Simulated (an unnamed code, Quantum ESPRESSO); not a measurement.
# STM maps of 2H-TaSeTe, 1 layer, part 2 of 6

What would a tunnelling microscope show on 2H-TaSeTe, 1 layer at either bias?

Quantum ESPRESSO 7.5; plane-wave DFT, PBE, GBRV ultrasoft pseudopotentials; geometry and cross-check by the unnamed code with PAW datasets.

So far. Step 2 (Relaxation with the unnamed code): The relaxation lowers the energy by 87 meV an atom.

## (3) Self-consistent run

The faces differ, yet the run goes without a dipole correction: the window maps sit close to the surface, but its vacuum levels are no clean work functions.

Level of this step: plane-wave DFT, PBE, GBRV ultrasoft pseudopotentials (Quantum ESPRESSO 7.5).

scf.in reads:

```
&control
  prefix = 'scf'
  outdir = './out'
  pseudo_dir = './pseudo'
  calculation = 'scf'
  tprnfor = .true.
/
&system
  ibrav = 0
  nat = 3
  ntyp = 3
  ecutwfc = 40
  ecutrho = 200
  occupations = 'smearing'
  smearing = 'gaussian'
  degauss = 0.01
  nspin = 2
  starting_magnetization(2) = 0.17
/
&electrons
  conv_thr = 1e-07
  mixing_beta = 0.4
  electron_maxstep = 120
  mixing_mode = 'local-TF'
/
ATOMIC_SPECIES
  Te  127.6000  te_pbe_v1.uspp.F.UPF
  Ta  180.9479  ta_pbe_v1.uspp.F.UPF
  Se  78.9710  se_pbe_v1.uspp.F.UPF
CELL_PARAMETERS angstrom
  3.72226000000539 0.00000000000000 0.00000000000000
  -1.86113000000269 3.22357171949533 0.00000000000000
  0.00000000000000 0.00000000000000 19.70744185140000
ATOMIC_POSITIONS crystal
  Te  0.333333333333 0.666666666667 0.413053050356
  Ta  0.000000000000 -0.000000000000 0.507979793426
  Se  0.333333333333 0.666666666667 0.585963743318
K_POINTS automatic
  12 12 1 0 0 0
```

Started as:

```bash
OMP_NUM_THREADS=1 mpirun -n 4 pw.x -nk 4 -in scf.in > scf.out
```

The program printed:

```text
Program PWSCF v.7.5 starts
[citation notice left out]

     Parallel version (MPI & OpenMP), running on       4 processor cores
     Number of MPI processes:                 4
     Threads/MPI process:                     1

     MPI processes distributed on     1 nodes
[...]
Current dimensions of program PWSCF are:
     Max number of different atomic species (ntypx) = 10
     Max number of k-points (npk) =  40000
     Max angular momentum in pseudopotentials (lmaxx) =  4
     Message from routine setup:
     using ibrav=0 with symmetry is DISCOURAGED, use correct ibrav instead

     K-points division:     npool     =       4
     Subspace diagonalization in iterative solution of the eigenvalue problem:
     a serial algorithm will be used

     G-vector sticks info
     --------------------
     sticks:   dense  smooth     PW     G-vecs:    dense   smooth      PW
     Sum         673     547    163                76235    54527    8945

     Using Slab Decomposition

     bravais-lattice index     =            0
     lattice parameter (alat)  =       7.0341  a.u.
     unit-cell volume          =    1595.7722 (a.u.)^3
     number of atoms/cell      =            3
     number of atomic types    =            3
     number of electrons       =        25.00
     number of Kohn-Sham states=           17
     kinetic-energy cutoff     =      40.0000  Ry
     charge density cutoff     =     200.0000  Ry
     scf convergence threshold =      1.0E-07
     mixing beta               =       0.4000
     number of iterations used =            8  local-TF  mixing
     Exchange-correlation= SLA  PW   PBE  PBE
                           (   1   4   3   4   0   0   0)

     celldm(1)=   7.034052  celldm(2)=   0.000000  celldm(3)=   0.000000
     celldm(4)=   0.000000  celldm(5)=   0.000000  celldm(6)=   0.000000

     crystal axes: (cart. coord. in units of alat)
               a(1) = (   1.000000   0.000000   0.000000 )
               a(2) = (  -0.500000   0.866025   0.000000 )
               a(3) = (   0.000000   0.000000   5.294483 )

     reciprocal axes: (cart. coord. in units 2 pi/alat)
               b(1) = (  1.000000  0.577350 -0.000000 )
               b(2) = (  0.000000  1.154701  0.000000 )
               b(3) = (  0.000000 -0.000000  0.188876 )

     PseudoPot. # 1 for Te read from file:
     ./pseudo/te_pbe_v1.uspp.F.UPF
     Pseudo is Ultrasoft + core correction, Zval =  6.0
     Generated by new atomic code, or converted to UPF format
     Using radial grid of  891 points,  5 beta functions with:
                l(1) =   0
                l(2) =   0
                l(3) =   1
                l(4) =   1
                l(5) =   2
     Q(r) pseudized with  6 coefficients,  rinner =    1.800   1.800   1.800
                                                       1.800   1.800

     PseudoPot. # 2 for Ta read from file:
     ./pseudo/ta_pbe_v1.uspp.F.UPF
     Pseudo is Ultrasoft + core correction, Zval = 13.0
     Generated by new atomic code, or converted to UPF format
     Using radial grid of  921 points,  7 beta functions with:
                l(1) =   0
                l(2) =   0
                l(3) =   1
                l(4) =   1
                l(5) =   2
                l(6) =   2
                l(7) =   3
     Q(r) pseudized with  6 coefficients,  rinner =    1.300   1.300   1.300
                                                       1.300   1.300   1.300
                                                       1.300

     PseudoPot. # 3 for Se read from file:
     ./pseudo/se_pbe_v1.uspp.F.UPF
     Pseudo is Ultrasoft + core correction, Zval =  6.0
     Generated by new atomic code, or converted to UPF format
     Using radial grid of  877 points,  6 beta functions with:
                l(1) =   0
                l(2) =   0
                l(3) =   1
                l(4) =   1
                l(5) =   2
                l(6) =   2
     Q(r) pseudized with  8 coefficients,  rinner =    1.300   1.300   1.300
                                                       1.300   1.300

     atomic species   valence    mass     pseudopotential
     Te                6.00   127.60000     Te( 1.00)
     Ta               13.00   180.94790     Ta( 1.00)
     Se                6.00    78.97100     Se( 1.00)

     Starting magnetic structure
     atomic species   magnetization
     Te              0.000
     Ta              0.170
     Se              0.000

      6 Sym. Ops. (no inversion) found

   Cartesian axes

     site n.     atom                  positions (alat units)
         1        Te     tau(   1) = (  -0.0000000   0.5773503   2.1869023  )
         2        Ta     tau(   2) = (   0.0000000   0.0000000   2.6894903  )
         3        Se     tau(   3) = (  -0.0000000   0.5773503   3.1023750  )

     number of k points=    19  Gaussian smearing, width (Ry)=  0.0100
                       cart. coord. in units 2pi/alat
        k(    1) = (   0.0000000   0.0000000   0.0000000), wk =   0.0069444
        k(    2) = (   0.0000000   0.0962250   0.0000000), wk =   0.0416667
        k(    3) = (   0.0000000   0.1924501   0.0000000), wk =   0.0416667
        k(    4) = (   0.0000000   0.2886751   0.0000000), wk =   0.0416667
        k(    5) = (   0.0000000   0.3849002   0.0000000), wk =   0.0416667
        k(    6) = (   0.0000000   0.4811252   0.0000000), wk =   0.0416667
        k(    7) = (   0.0000000  -0.5773503   0.0000000), wk =   0.0208333
        k(    8) = (   0.0833333   0.1443376   0.0000000), wk =   0.0416667
        k(    9) = (   0.0833333   0.2405626   0.0000000), wk =   0.0833333
        k(   10) = (   0.0833333   0.3367877   0.0000000), wk =   0.0833333
[...]
k(   19) = (   0.3333333   0.5773503   0.0000000), wk =   0.0138889

     Dense  grid:    76235 G-vectors     FFT dimensions: (  32,  32, 180)

     Smooth grid:    54527 G-vectors     FFT dimensions: (  30,  30, 150)

     Generating pointlists ...
     new r_m :   0.3158 (alat units)  2.2210 (a.u.) for type    1
     new r_m :   0.2928 (alat units)  2.0595 (a.u.) for type    2
     new r_m :   0.2928 (alat units)  2.0595 (a.u.) for type    3

     Initial potential from superposition of free atoms

     starting charge      24.9986, renormalised to      25.0000

     negative rho (up, down):  5.550E-02 3.928E-02
     Starting wfcs are   21 randomized atomic wfcs

[...]
negative rho (up, down):  4.877E-02 4.778E-02

[...]
total energy              =    -212.09110205 Ry
     estimated scf accuracy    <       0.05001202 Ry

     total magnetization       =     0.72 Bohr mag/cell
     absolute magnetization    =     0.90 Bohr mag/cell

     iteration #  3     ecut=    40.00 Ry     beta= 0.40
[...]
negative rho (up, down):  4.935E-02 4.912E-02

[...]
total energy              =    -212.09455996 Ry
     estimated scf accuracy    <       0.00955194 Ry

     total magnetization       =     0.62 Bohr mag/cell
     absolute magnetization    =     0.72 Bohr mag/cell

     iteration #  4     ecut=    40.00 Ry     beta= 0.40
[...]
negative rho (up, down):  4.920E-02 4.981E-02

[...]
total energy              =    -212.09517697 Ry
     estimated scf accuracy    <       0.00199886 Ry

     total magnetization       =     0.56 Bohr mag/cell
     absolute magnetization    =     0.63 Bohr mag/cell

     iteration #  5     ecut=    40.00 Ry     beta= 0.40
[...]
negative rho (up, down):  4.933E-02 4.925E-02

[...]
total energy              =    -212.09504868 Ry
     estimated scf accuracy    <       0.00077895 Ry

     total magnetization       =     0.52 Bohr mag/cell
     absolute magnetization    =     0.57 Bohr mag/cell

     iteration #  6     ecut=    40.00 Ry     beta= 0.40
[...]
negative rho (up, down):  4.951E-02 4.929E-02

[...]
total energy              =    -212.09530340 Ry
     estimated scf accuracy    <       0.00056732 Ry

     total magnetization       =     0.43 Bohr mag/cell
     absolute magnetization    =     0.46 Bohr mag/cell

     iteration #  7     ecut=    40.00 Ry     beta= 0.40
[...]
negative rho (up, down):  4.923E-02 4.944E-02

[...]
total energy              =    -212.09531057 Ry
     estimated scf accuracy    <       0.00022777 Ry

     total magnetization       =     0.39 Bohr mag/cell
     absolute magnetization    =     0.42 Bohr mag/cell

     iteration #  8     ecut=    40.00 Ry     beta= 0.40
[...]
negative rho (up, down):  4.926E-02 4.942E-02

[...]
total energy              =    -212.09545552 Ry
     estimated scf accuracy    <       0.00007245 Ry

     total magnetization       =     0.32 Bohr mag/cell
     absolute magnetization    =     0.34 Bohr mag/cell

     iteration #  9     ecut=    40.00 Ry     beta= 0.40
[...]
negative rho (up, down):  4.958E-02 4.971E-02

[...]
total energy              =    -212.09548381 Ry
     estimated scf accuracy    <       0.00003908 Ry

     total magnetization       =     0.31 Bohr mag/cell
     absolute magnetization    =     0.33 Bohr mag/cell

     iteration # 10     ecut=    40.00 Ry     beta= 0.40
[...]
negative rho (up, down):  4.956E-02 4.965E-02

[...]
total energy              =    -212.09552740 Ry
     estimated scf accuracy    <       0.00000944 Ry

     total magnetization       =     0.26 Bohr mag/cell
     absolute magnetization    =     0.28 Bohr mag/cell

     iteration # 11     ecut=    40.00 Ry     beta= 0.40
[...]
negative rho (up, down):  4.960E-02 4.965E-02

[...]
total energy              =    -212.09553346 Ry
     estimated scf accuracy    <       0.00000107 Ry

     total magnetization       =     0.25 Bohr mag/cell
     absolute magnetization    =     0.27 Bohr mag/cell

     iteration # 12     ecut=    40.00 Ry     beta= 0.40
[...]
negative rho (up, down):  4.960E-02 4.966E-02

[...]
total energy              =    -212.09553409 Ry
     estimated scf accuracy    <       0.00000017 Ry

     total magnetization       =     0.25 Bohr mag/cell
     absolute magnetization    =     0.26 Bohr mag/cell

     iteration # 13     ecut=    40.00 Ry     beta= 0.40
[...]
negative rho (up, down):  4.959E-02 4.967E-02

[...]
total energy              =    -212.09553422 Ry
     estimated scf accuracy    <       0.00000012 Ry

     total magnetization       =     0.25 Bohr mag/cell
     absolute magnetization    =     0.26 Bohr mag/cell

     iteration # 14     ecut=    40.00 Ry     beta= 0.40
[...]
negative rho (up, down):  4.960E-02 4.966E-02

     Magnetic moment per site  (integrated on atomic sphere of radius R)
     atom   1 (R=0.316)  charge=  3.5724  magn=  0.0001
     atom   2 (R=0.293)  charge=  9.9535  magn=  0.1260
     atom   3 (R=0.293)  charge=  4.1363  magn=  0.0076

[...]
End of self-consistent calculation

 ------ SPIN UP ------------

          k = 0.0000 0.0000 0.0000 (  6729 PWs)   bands (ev):

   -69.1475 -35.5721 -35.5721 -35.5365 -14.0791 -12.1100  -5.6350  -3.0295
    -3.0295  -2.0149  -1.3901  -1.3901   0.1702   2.1122   2.1122   2.4236
     2.4237

          k = 0.0000 0.0962 0.0000 (  6759 PWs)   bands (ev):

   -69.1473 -35.5780 -35.5737 -35.5356 -14.0239 -12.0569  -5.5438  -3.2885
    -3.0003  -2.0880  -1.4894  -1.4862   0.0713   1.9455   2.1358   2.2087
     2.3691

          k = 0.0000 0.1925 0.0000 (  6792 PWs)   bands (ev):

   -69.1469 -35.5945 -35.5775 -35.5326 -13.8707 -11.9009  -5.2883  -3.8611
    -2.9503  -2.5249  -1.6807  -1.6063  -0.2484   1.6455   2.0117   2.0282
     2.6727

          k = 0.0000 0.2887 0.0000 (  6806 PWs)   bands (ev):

   -69.1463 -35.6167 -35.5827 -35.5283 -13.6561 -11.6557  -4.9724  -4.4645
    -3.2301  -2.9735  -1.7732  -1.7211  -0.6872   1.5414   1.7554   2.2372
     3.0655

          k = 0.0000 0.3849 0.0000 (  6824 PWs)   bands (ev):

   -69.1456 -35.6386 -35.5880 -35.5241 -13.4352 -11.3589  -5.2632  -4.4129
    -3.9232  -3.0920  -1.8160  -1.7181  -1.0007   1.5981   1.6063   2.5366
     3.3623

          k = 0.0000 0.4811 0.0000 (  6804 PWs)   bands (ev):

   -69.1452 -35.6546 -35.5917 -35.5209 -13.2694 -11.0929  -5.7315  -4.4322
    -4.1312  -3.2112  -1.8567  -1.6281  -1.0560   1.5538   1.6749   2.6381
     3.5230

[...]
the Fermi energy is    -0.5967 ev

!    total energy              =    -212.09553485 Ry
     estimated scf accuracy    <       0.00000004 Ry
     smearing contrib. (-TS)   =      -0.00201893 Ry
     internal energy E=F+TS    =    -212.09351591 Ry

     The total energy is F=E-TS. E is the sum of the following terms:
     one-electron contribution =    -709.81519427 Ry
     hartree contribution      =     354.73045462 Ry
     xc contribution           =     -86.28435870 Ry
     ewald contribution        =     229.27558243 Ry

     total magnetization       =     0.24 Bohr mag/cell
     absolute magnetization    =     0.26 Bohr mag/cell

     convergence has been achieved in  14 iterations

     negative rho (up, down):  4.960E-02 4.966E-02

     Forces acting on atoms (cartesian axes, Ry/au):

     atom    1 type  1   force =    -0.00000000   -0.00000000   -0.00129863
     atom    2 type  2   force =     0.00000000    0.00000000    0.00055345
     atom    3 type  3   force =     0.00000000    0.00000000    0.00074518

     Total force =     0.001596     Total SCF correction =     0.000530
     SCF correction compared to forces is large: reduce conv_thr to get better values

[...]
=------------------------------------------------------------------------------=
   JOB DONE.
=------------------------------------------------------------------------------=
```

This step gave:

```
free energy             : -2885.7068 eV
energy at zero smearing : -2885.6930 eV
Fermi energy            : -0.5967 eV
magnetization           : 0.24 μB
absolute magnetization  : 0.26 μB
site moments            : 1.00e-4, 0.126, 0.0076 μB
```

Routines nest. By routine:

```csv
routine,calls
PWSCF,1
electrons,1
c_bands,15
cegterg,150
h_psi,525
fftw,15142
vloc_psi,525
sum_band,15
mix_rho,15
ffts,1641
newd,15
v_of_rho,15
calbec,715
init_run,1
```

## (4) Electrostatic potential

The electrostatic potential (plot_num = 11) is written and averaged over planes.

pot.in reads:

```
&inputpp
  prefix = 'scf'
  outdir = './out'
  filplot = 'pot.dat'
  plot_num = 11
/
```

Started as:

```bash
OMP_NUM_THREADS=1 mpirun -n 4 pp.x -in pot.in > pot.out
```

The program printed:

```text
[banner, memory and clock lines left out]
Program POST-PROC v.7.5 starts

          URL

     ./out/scf.save/

     IMPORTANT: XC functional enforced from input :
     Exchange-correlation= PBE
                           (   1   4   3   4   0   0   0)
     Any further DFT definition will be discarded
     Please, verify this is what you really want

     negative rho (up, down):  4.960E-02 4.966E-02

     Calling punch_plot, plot_num =  11
     Writing data to file  pot.dat
     Message from routine chdens:
     namelist plot not found or invalid, exiting
```

Read from the output:

```
slope of the potential above                                          : -0.01425 eV/Å
upper vacuum line continued to the top atoms, over the Fermi level    : 5.240 eV
slope of the potential below                                          : -0.01434 eV/Å
lower vacuum line continued to the bottom atoms, over the Fermi level : 5.007 eV
```

Electrostatic potential energy of an electron; zero at the Fermi level. Table of potential energy, planar mean by z:

```csv
z (Å),"potential energy, planar mean (eV)"
0,5.12
1,5.11
2,5.10
3,5.08
4,5.07
5,5.04
6,4.89
7,2.55
8,19.3
9,-1.67
10,-4.98
11,-6.87
12,-5.21
13,4.66
14,5.18
15,5.19
16,5.18
17,5.16
18,5.15
19,5.13
```

The vacuum slopes by 14 meV/Å, alike on both sides: the field of the images of an uncorrected polar slab, so these levels are no clean work functions.

(Part 2 of 6 ends here.)

[Logs are printed without paths, hosts, clocks, repeated set-up lines and the standing remarks that a program may print on its own settings, such as how far it seeks lower states.]

[Hosts, paths, dates, database ids (printed as entryN), source tags and the programs' standing remarks are cut or masked in the printed files.]

[Maps of the electrostatic potential energy from the unnamed code leave out the sawtooth potential of an applied field or a dipole correction, so their vacuum need not be flat; planar profiles and work functions include it.]
